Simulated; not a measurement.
# I(V) of Li(100) / 5 layers CaO / Li(100), part 2 of 2

Wanted: I(V), the biased transmission and the potential profile of Li(100) / 5 layers CaO / Li(100).

unnamed code; plane-wave DFT, PBE+D3(BJ), PAW files; relaxation of a short slab with its lowest layers held (the session's first sound run).

So far. Step 2 (Relaxing the junction's middle): One spacing between layers goes from 1.75 Å at the start to 1.34 Å. The largest force component on a free atom ends at 0.020 eV/Å, under the tolerance of 0.03, after 15 steps.

### 3. Under bias

Bulk layers are now laid under and over the relaxed middle, so that the leads repeat exactly. The density is solved on a 6×6 mesh with one point along the slab's normal, since vacuum closes the cell; the transmission takes a finer 16×16 mesh, because tunnelling weighs small parts of the zone. The current is taken at 300 K, and the energy step of 0.036 eV resolves that Fermi function; the density is filled with the wider smearing of 0.1 eV, which the coarser mesh needs. The outer part of each lead acts as a reservoir.

h

This step: plane-wave DFT, PBE, PAW files; density and current solved under bias between two reservoirs (Landauer), middle relaxed in a short slab, bulk layers laid on.

System of this step: Li(100) / 5 layers CaO / Li(100). The cell holds 37 atoms: 27 Li, 5 O and 5 Ca. Cell: a = 3.510 Å, b = 3.510 Å, c = 70.430 Å, α = 90.0°, β = 90.0°, γ = 90.0°. It derives from CaO and Li. Regions: left lead, 14 atoms (14 Li); barrier, 10 atoms (5 O and 5 Ca); right lead, 13 atoms (13 Li). Vacuum lies along c.

Contents of input.yaml:

```yaml
crystal:
  lattice:
    - [3.51, 0.0, 0.0]
    - [0.0, 3.51, 0.0]
    - [0.0, 0.0, 70.430104704]
  atoms:
    - { symbol: Li, position: [0.5, 0.5, 0.099389317] }
    - { symbol: Li, position: [0.0, 0.0, 0.1243076386] }
    - { symbol: Li, position: [0.5, 0.5, 0.1492259602] }
    - { symbol: Li, position: [0.0, 0.0, 0.1741442818] }
    - { symbol: Li, position: [0.5, 0.5, 0.1990626034] }
    - { symbol: Li, position: [0.0, 0.0, 0.223980925] }
    - { symbol: Li, position: [0.5, 0.5, 0.2488992466] }
    - { symbol: Li, position: [0.0, 0.0, 0.2738175682] }
    - { symbol: Li, position: [0.5, 0.5, 0.2987358898] }
    - { symbol: Li, position: [0.0, 0.0, 0.3236542114] }
    - { symbol: Li, position: [0.5, 0.5, 0.3485725331] }
    - { symbol: Li, position: [0.0, 0.0, 0.3734908547] }
    - { symbol: Li, position: [0.5, 0.5, 0.3925432156] }
    - { symbol: Li, position: [0.0, 0.0, 0.4160221165] }
    - { symbol: O, position: [0.0, 0.0, 0.4431059069] }
    - { symbol: Ca, position: [0.5, 0.5, 0.4428672375] }
    - { symbol: O, position: [0.5, 0.5, 0.4760068803] }
    - { symbol: Ca, position: [0.0, 0.0, 0.476132385] }
    - { symbol: O, position: [0.0, 0.0, 0.5095356242] }
    - { symbol: Ca, position: [0.5, 0.5, 0.5095337945] }
    - { symbol: O, position: [0.5, 0.5, 0.5430471303] }
    - { symbol: Ca, position: [0.0, 0.0, 0.5429356154] }
    - { symbol: O, position: [0.0, 0.0, 0.5759376386] }
    - { symbol: Ca, position: [0.5, 0.5, 0.5761689685] }
    - { symbol: Li, position: [0.0, 0.0, 0.6029756455] }
    - { symbol: Li, position: [0.5, 0.5, 0.6265091453] }
    - { symbol: Li, position: [0.0, 0.0, 0.6514274669] }
    - { symbol: Li, position: [0.5, 0.5, 0.6763457886] }
    - { symbol: Li, position: [0.0, 0.0, 0.7012641102] }
    - { symbol: Li, position: [0.5, 0.5, 0.7261824318] }
    - { symbol: Li, position: [0.0, 0.0, 0.7511007534] }
    - { symbol: Li, position: [0.5, 0.5, 0.776019075] }
    - { symbol: Li, position: [0.0, 0.0, 0.8009373966] }
    - { symbol: Li, position: [0.5, 0.5, 0.8258557182] }
    - { symbol: Li, position: [0.0, 0.0, 0.8507740398] }
    - { symbol: Li, position: [0.5, 0.5, 0.8756923614] }
    - { symbol: Li, position: [0.0, 0.0, 0.900610683] }
kpoints:
  mp_grid: { grid: [6, 6, 1] }
hamiltonian:
  xc: pbe
scf:
  occupations: { method: fermi_dirac, width: 0.1 }
  max_iter: 80
output:
  current_voltage:
    leads: [[4, 6], [31, 33]]
    bias: [0.25, 0.5, 1.0]
    kmesh: [16, 16]
    de: 0.036
    electrode_ends: [13, 24]
  write_potential: true
  write_density: true
  volumetric_format: npy
  elf: true
```

Started as:

```
dft run input.yaml --threads 8 --pin off --max-ram 14336MiB --backend cpu --events-out ev --progress --plain --runs-dir out
```

Numbers of over 12 decimals in the logs are rounded to 6 here.

Output:

```text
[...]
Crystal: 37 atoms, lattice volume = 867.706 Å³
Basis set: ecut = 420 eV, 16919 PW (Γ)
Bands: 118, of which v1, the nominal top of the filled ones, is band 81 counted from 1 (80 counted from 0)
Symmetry: 8 space group operations
[...]
k-points: 10 of 36
[...]
SCF iter   1: F=—  HF=-17464.166246 eV  |F-HF|=—  |Δ(HF+E_count)|=         —  Δρ=1.15e-3  dr2=4.59e-1  ethr=1.77e-3  ⟨swp⟩=10.9  Hψ=7029  notcnv=0  defer=74
[...]
SCF iter  11: F=-17464.138343 eV  HF=-17464.138343 eV  |F-HF|=3.37e-8  |Δ(HF+E_count)|=   5.24e-9  Δρ=2.05e-6  dr2=6.34e-8  ethr=6.21e-11  ⟨swp⟩=17.4  Hψ=5795  notcnv=0
SCF 1 converged in 11 iterations: F = -17464.138343 eV  dr2 = 6.34e-8
[...]
bias +0 V, iteration  1: dr2 9.74e-4 eV, mean Fermi level 1.8114 eV
bias +0 V, iteration  2: dr2 2.03e-4 eV, mean Fermi level 1.8140 eV
bias +0 V, iteration  3: dr2 2.85e-4 eV, mean Fermi level 1.8135 eV
bias +0 V, iteration  4: dr2 2.50e-5 eV, mean Fermi level 1.8137 eV
bias +0 V, iteration  5: dr2 1.29e-5 eV, mean Fermi level 1.8142 eV
bias +0 V, iteration  6: dr2 5.60e-7 eV, mean Fermi level 1.8141 eV
bias +0 V, iteration  7: dr2 5.05e-7 eV, mean Fermi level 1.8142 eV
bias +0 V, iteration  8: dr2 4.94e-8 eV, mean Fermi level 1.8142 eV
bias +0.25 V, iteration  1: dr2 4.89e1 eV, mean Fermi level 1.8138 eV
bias +0.25 V, iteration  2: dr2 8.02e0 eV, mean Fermi level 1.8112 eV
bias +0.25 V, iteration  3: dr2 3.57e-2 eV, mean Fermi level 1.8110 eV
bias +0.25 V, iteration  4: dr2 3.45e-4 eV, mean Fermi level 1.8117 eV
bias +0.25 V, iteration  5: dr2 4.66e-5 eV, mean Fermi level 1.8117 eV
bias +0.25 V, iteration  6: dr2 8.22e-6 eV, mean Fermi level 1.8119 eV
bias +0.25 V, iteration  7: dr2 4.28e-6 eV, mean Fermi level 1.8119 eV
bias +0.25 V, iteration  8: dr2 1.23e-6 eV, mean Fermi level 1.8119 eV
bias +0.25 V, iteration  9: dr2 2.19e-7 eV, mean Fermi level 1.8119 eV
bias +0.25 V, iteration 10: dr2 3.74e-8 eV, mean Fermi level 1.8119 eV
bias +0.5 V, iteration  1: dr2 3.01e-3 eV, mean Fermi level 1.8091 eV
bias +0.5 V, iteration  2: dr2 1.24e-3 eV, mean Fermi level 1.8092 eV
bias +0.5 V, iteration  3: dr2 3.51e-5 eV, mean Fermi level 1.8081 eV
bias +0.5 V, iteration  4: dr2 9.20e-6 eV, mean Fermi level 1.8084 eV
bias +0.5 V, iteration  5: dr2 2.19e-6 eV, mean Fermi level 1.8085 eV
bias +0.5 V, iteration  6: dr2 1.87e-7 eV, mean Fermi level 1.8086 eV
bias +0.5 V, iteration  7: dr2 2.61e-8 eV, mean Fermi level 1.8086 eV
bias +1 V, iteration  1: dr2 4.87e-4 eV, mean Fermi level 1.8028 eV
bias +1 V, iteration  2: dr2 6.44e-5 eV, mean Fermi level 1.8030 eV
bias +1 V, iteration  3: dr2 1.23e-5 eV, mean Fermi level 1.8025 eV
bias +1 V, iteration  4: dr2 1.59e-6 eV, mean Fermi level 1.8023 eV
bias +1 V, iteration  5: dr2 5.89e-7 eV, mean Fermi level 1.8021 eV
bias +1 V, iteration  6: dr2 1.85e-7 eV, mean Fermi level 1.8021 eV
bias +1 V, iteration  7: dr2 5.43e-8 eV, mean Fermi level 1.8021 eV
transmission: 226 of 2250 steps passed
transmission: 450 of 2250 steps passed
[...]
transmission: 2250 of 2250 steps passed
[...]
SCF converged after 11 iterations
Free energy (F): -17464.138343 eV
[...]
Internal energy: -17463.696803 eV  (E = F + TS)
E sigma→0 (E₀):  -17463.917573 eV
Entropy (-TS):   -0.441541 eV (-11.934 meV/atom)
Fermi energy:    1.812740 eV
[...]
--- Band table (eV; the first three rows and the last of 10) ---
  k-point 0: bands = [... 77 lower, -0.1272, 0.0783, 0.4200, 0.6904, 1.0452, 1.3702, 1.7424, 2.1010, ... 33 higher]
  k-point 1: bands = [... 77 lower, 0.1224, 0.3260, 0.6660, 0.9341, 1.2844, 1.6075, 1.9723, 2.3296, ... 33 higher]
  k-point 2: bands = [... 77 lower, 0.8389, 1.0252, 1.3408, 1.5775, 1.8800, 2.1374, 2.4028, 2.5208, ... 33 higher]
  k-point 9: bands = [... 77 lower, 2.4751, 2.4751, 2.6889, 2.6889, 2.8231, 2.8231, 3.0111, 3.0111, ... 33 higher]
--- Current–voltage curve ---
  leads      : [4, 6] from 7.00 to 26.31 and [31, 33] from 44.13 to 63.43 Å, reservoirs outside 19.29 and 51.15
  electrodes : end at 29.30 and 42.47 Å
  density    : 186 bands, filled at a thermal energy of 1.000e-1 eV; current at 300 K
  bias (V)   current (A)   every other point   every other energy   edges, levels   drop (V)   electrons moved   misfit (meV)   iterations
        +0      0.0000e0            0.0000e0             0.0000e0        0.0000e0     +0.000            0.00e0           19.3   8
     +0.25     8.2730e-9           6.9316e-9            8.2721e-9      7.7290e-13     +0.248           1.75e-3           19.2   10
      +0.5     1.4786e-8           1.1922e-8            1.4789e-8      6.2419e-12     +0.497           3.22e-3           20.4   7
        +1     2.8942e-8           2.4790e-8            2.8944e-8      3.8624e-11     +0.996           6.23e-3           20.5   7
  At 0 V the conductance is 4.0134e-8 S, 3.2576e11 S/m².
  At 1 V, more electrons lie in bound states, which couple to no lead and are filled by their side, than have moved since 0 V: before a thin film that holds them the field can be low. See output.current_voltage.electrode_ends.
```

Run time: 10 min. Hardware: 8 threads of Arm Neoverse V2, shared host; peak memory 6.1 GiB.

In the SCF lines HF is the Harris–Foulkes energy and dr2 the Hartree energy of the density residual, in eV; the loop may stop once dr2 is under the threshold and the program's other checks hold. Hψ counts applications of the Hamiltonian.

This run has no spin polarisation although its electron count is odd.

This step gave:

| Item | Value |
| --- | --- |
| free energy | -17464.1383 eV |
| energy at zero smearing | -17463.9176 eV |
| Fermi energy | 1.813 eV |
| conductance at 0 V | 3.26e11 S/m² |
| conductance at 0 V per cell | 5.18e-4 G₀ |
| current at 0.25 V | 8.27e-9 A |
| voltage drop at 0.25 V | 0.2481 V |
| current at 0.5 V | 1.48e-8 A |
| voltage drop at 0.5 V | 0.4972 V |
| current at 1 V | 2.89e-8 A |
| voltage drop at 1 V | 0.9961 V |
| cell area | 12.32 Å² |
| I/V at the lowest positive bias, per cell | 4.27e-4 G₀ |

Cell area 12.320 Å². Table of current through one cell, I by bias:

| bias (V) | current through one cell, I (nA) |
| --- | --- |
| 0.000 | 0 |
| 0.250 | 8.27 |
| 0.500 | 14.8 |
| 1.000 | 28.9 |

Curves for up to five of the biases; the window between the two Fermi levels is ±V/2. Table of transmission per spin, zone mean by energy, zero at the mean Fermi level; read off at these points:

| energy (eV) | 0 V | 0.25 V | 0.5 V | 1 V |
| --- | --- | --- | --- | --- |
| -0.792 | - | - | - | 1.8e-4 |
| -0.720 | - | - | - | 1.7e-4 |
| -0.648 | - | - | - | 1.7e-4 |
| -0.540 | - | - | 1.7e-4 | 1.5e-4 |
| -0.468 | - | - | 1.7e-4 | 1.5e-4 |
| -0.396 | - | 1.6e-4 | 1.7e-4 | 1.7e-4 |
| -0.324 | - | 1.8e-4 | 1.7e-4 | 1.8e-4 |
| -0.252 | 2.0e-4 | 1.9e-4 | 1.7e-4 | 1.8e-4 |
| -0.144 | 2.4e-4 | 2.3e-4 | 2.1e-4 | 1.9e-4 |
| -0.072 | 3.2e-4 | 2.5e-4 | 2.2e-4 | 2.0e-4 |
| 0.000 | 5.1e-4 | 3.3e-4 | 2.9e-4 | 2.0e-4 |
| 0.072 | 7.0e-4 | 4.9e-4 | 3.2e-4 | 2.7e-4 |
| 0.144 | 9.4e-4 | 7.7e-4 | 4.8e-4 | 2.9e-4 |
| 0.252 | 0.00943 | 0.00228 | 8.9e-4 | 4.2e-4 |
| 0.324 | - | 0.00214 | 0.00122 | 4.7e-4 |
| 0.396 | - | 0.00376 | 0.00187 | 7.3e-4 |
| 0.468 | - | - | 0.00375 | 0.00120 |
| 0.540 | - | - | 0.00520 | 0.00182 |
| 0.648 | - | - | - | 0.00285 |
| 0.720 | - | - | - | 0.0106 |
| 0.792 | - | - | - | 0.0110 |

The open channels of the leads at 0 V, zone mean by energy, zero at the Fermi level:

| energy (eV) | channels left | channels right |
| --- | --- | --- |
| -0.288 | 1.11 | 1.11 |
| -0.252 | 1.08 | 1.08 |
| -0.216 | 1.11 | 1.11 |
| -0.180 | 1.14 | 1.14 |
| -0.144 | 1.14 | 1.14 |
| -0.108 | 1.16 | 1.16 |
| -0.072 | 1.16 | 1.16 |
| -0.036 | 1.19 | 1.18 |
| 0.000 | 1.16 | 1.18 |
| 0.036 | 1.22 | 1.19 |
| 0.072 | 1.22 | 1.22 |
| 0.108 | 1.22 | 1.22 |
| 0.144 | 1.22 | 1.22 |
| 0.180 | 1.22 | 1.22 |
| 0.216 | 1.29 | 1.25 |
| 0.252 | 1.30 | 1.29 |
| 0.288 | 1.29 | 1.33 |

The Hartree potential energy less that at 0 V, planar mean by z:

| z (Å) | 0.25 V (eV) | 0.5 V (eV) | 1 V (eV) |
| --- | --- | --- | --- |
| 0.0 | -0.00345 | -0.00809 | -0.0145 |
| 2.5 | 0.0593 | 0.118 | 0.236 |
| 5.0 | 0.116 | 0.230 | 0.460 |
| 7.5 | 0.123 | 0.244 | 0.488 |
| 10.0 | 0.123 | 0.245 | 0.489 |
| 12.5 | 0.123 | 0.245 | 0.488 |
| 15.0 | 0.123 | 0.245 | 0.489 |
| 17.5 | 0.123 | 0.244 | 0.487 |
| 20.0 | 0.123 | 0.245 | 0.489 |
| 22.5 | 0.122 | 0.244 | 0.486 |
| 25.0 | 0.121 | 0.243 | 0.484 |
| 27.5 | 0.119 | 0.243 | 0.484 |
| 30.0 | 0.113 | 0.230 | 0.460 |
| 32.5 | 0.0652 | 0.138 | 0.281 |
| 35.0 | 0.0129 | 0.0331 | 0.0730 |
| 37.5 | -0.0402 | -0.0764 | -0.148 |
| 40.0 | -0.0888 | -0.178 | -0.354 |
| 42.5 | -0.132 | -0.266 | -0.535 |
| 45.0 | -0.126 | -0.255 | -0.511 |
| 47.5 | -0.126 | -0.254 | -0.510 |
| 50.0 | -0.125 | -0.253 | -0.509 |
| 52.5 | -0.125 | -0.251 | -0.504 |
| 55.0 | -0.127 | -0.255 | -0.512 |
| 57.5 | -0.128 | -0.258 | -0.516 |
| 60.0 | -0.127 | -0.255 | -0.511 |
| 62.5 | -0.126 | -0.252 | -0.507 |
| 65.0 | -0.128 | -0.257 | -0.511 |
| 67.5 | -0.0764 | -0.154 | -0.306 |
| 70.0 | -0.0142 | -0.0297 | -0.0576 |

Valence density in the ca plane at fractional y = 0.000, with atoms of Li and O and Ca within 0.2 Å of it. It is the smooth field of the valence electrons, not physical close to the nuclei.

Ten steps, logarithmic in the rise over the least value, from '0' (0.0 e/Å³) to '9' (7.0 e/Å³), each cell a mean:
```
51000004884000027853589853489974368985358997
10000000220000001212356532257652245653235765
00000000000000000000123210013210012321002321
00000000000000000000001000000000000100000000
00000000000000000000000000000000000000000000
00000000000000000000111110001100011110000110
00000000000000000001244421135431124442113543
30000002552000015632478742478863257874247886
71000005995000039973699963589984369985358998
```
Columns run along c (16.0 Å, from fractional 0.33 to 0.56 of the cell), rows up along a (3.5 Å). Atoms in or near the plane, at fractional coordinates: Li at (0.37, 0.00), Li at (0.42, 0.00), O at (0.44, 0.00), Ca at (0.48, 0.00), O at (0.51, 0.00), Ca at (0.54, 0.00).

Electrostatic potential energy in the ca plane at fractional y = 0.000, with atoms of Li and O and Ca within 0.2 Å of it. With pseudopotentials it is smooth inside the atoms' cores, unlike the true potential.

Ten even steps from '0' (-53 eV) to '9' (5 eV), each cell a mean:
```
68999996447999974468831389720037983148962003
89999998778999998789987899863468998789986446
99999999999999999999999999988889999999998888
99999999999999999999999999999999999999999999
99999999999999999999999999999999999999999999
99999999999999999999999999998899999999999889
99999999999999999899999999876678999999987667
79999998668999986579963699741148995469973114
58999996336999974358720278610027972028861002
```
Columns run along c (16.0 Å, from fractional 0.33 to 0.56 of the cell; values clipped at the 3rd and 97th percentile), rows up along a (3.5 Å). Atoms in or near the plane, at fractional coordinates: Li at (0.37, 0.00), Li at (0.42, 0.00), O at (0.44, 0.00), Ca at (0.48, 0.00), O at (0.51, 0.00), Ca at (0.54, 0.00).

ELF in the ca plane at fractional y = 0.000, with atoms of Li and O and Ca within 0.2 Å of it. It is the smooth field of the valence electrons, not physical close to the nuclei.

Values in units of 1e-1, 5 rows by 16 columns, each cell a mean:
```
7.4 4.2 7.5 3.9 7.7 5.3 6.2 7.4 3.1 3.1 5.0 2.3 4.8 2.6 5.2 2.7
1.6 1.8 4.5 1.6 1.7 1.0 3.0 4.0 1.6 4.3 6.5 4.9 3.1 5.6 6.2 3.9
0.3 0.5 0.9 0.4 0.3 0.3 0.7 0.8 2.3 7.1 6.7 5.9 6.4 6.6 6.3 6.4
3.3 2.6 6.3 2.3 3.5 2.1 4.4 5.7 1.4 2.7 6.2 4.1 1.6 4.7 6.0 2.5
7.8 4.5 6.7 4.3 8.0 5.9 6.3 6.9 4.1 4.5 4.6 2.1 7.3 2.3 4.9 3.9
```
Columns run along c (16.0 Å, from fractional 0.48 to 0.70 of the cell), rows up along a (3.5 Å). Atoms in or near the plane, at fractional coordinates: Ca at (0.48, 0.00), O at (0.51, 0.00), Ca at (0.54, 0.00), O at (0.58, 0.00), Li at (0.60, 0.00), Li at (0.65, 0.00), Li at (0.70, 0.00).

The biased cycles converged, and the potential of a lead differs from one period to the next by at most 21 meV, within some hundredths of an eV as wanted.

By hand: at 1 V the transmission averages 3.3e-4 per spin between −V/2 and V/2, so I ≈ G0 T V = 7.748×10⁻⁵ S × 3.3e-4 × 1 V = 2.6e-8 A, against 2.9e-8 A from the program's sum. The plain mean is rough: it gives the window sharp edges and knows nothing of levels between the steps.

### 4. Slope of the curve

i

This step: plane-wave DFT, PBE, PAW files; density and current solved under bias between two reservoirs (Landauer), differences of the sweep.

The dI/dV by differences by bias:

| bias (V) | dI/dV by differences (G0 a cell) |
| --- | --- |
| 0.125 | 4.3e-4 |
| 0.375 | 3.4e-4 |
| 0.750 | 3.7e-4 |

### 5. Results

- conductance at 0 V: 3.3e11 S/m²
- current density at 0.25 V: 6.72e10 A/m²
- current density at 0.5 V: 1.20e11 A/m²
- current density at 1 V: 2.35e11 A/m²
- voltage drop at 1 V: 0.996 V

In words: The junction passes 2.3e11 A/m² at 1 V and has a conductance of 3.3e11 S/m² at 0 V. With 5.2e-4 G0 per surface cell the junction is in the tunnelling regime. 99.6 % of the bias falls between the cuts in the two leads at 1 V, the rest at the reservoirs. I/V changes by a factor of 0.87 from 0.25 to 1 V: the curve is close to linear between these voltages. At 1 V over twice as many electrons sit in bound states, filled by the side they lie on, as have moved at the junction, so that rule weighs in the charge and the field there. On every other k-point the current differs by up to 19 % (at 0.5 V), so the mesh isn't converged. A semilocal functional makes the barrier's gap too small, which is expected to leave the current too high. The CaO is strained by 3.2 % in plane.

[Logs are printed without paths, hosts, clocks, repeated set-up lines and the standing remarks that a program may print on its own settings, such as how far it seeks lower states.]

[Hosts, paths, dates, database ids (printed as entryN), source tags and the programs' standing remarks are cut or masked in the printed files.]
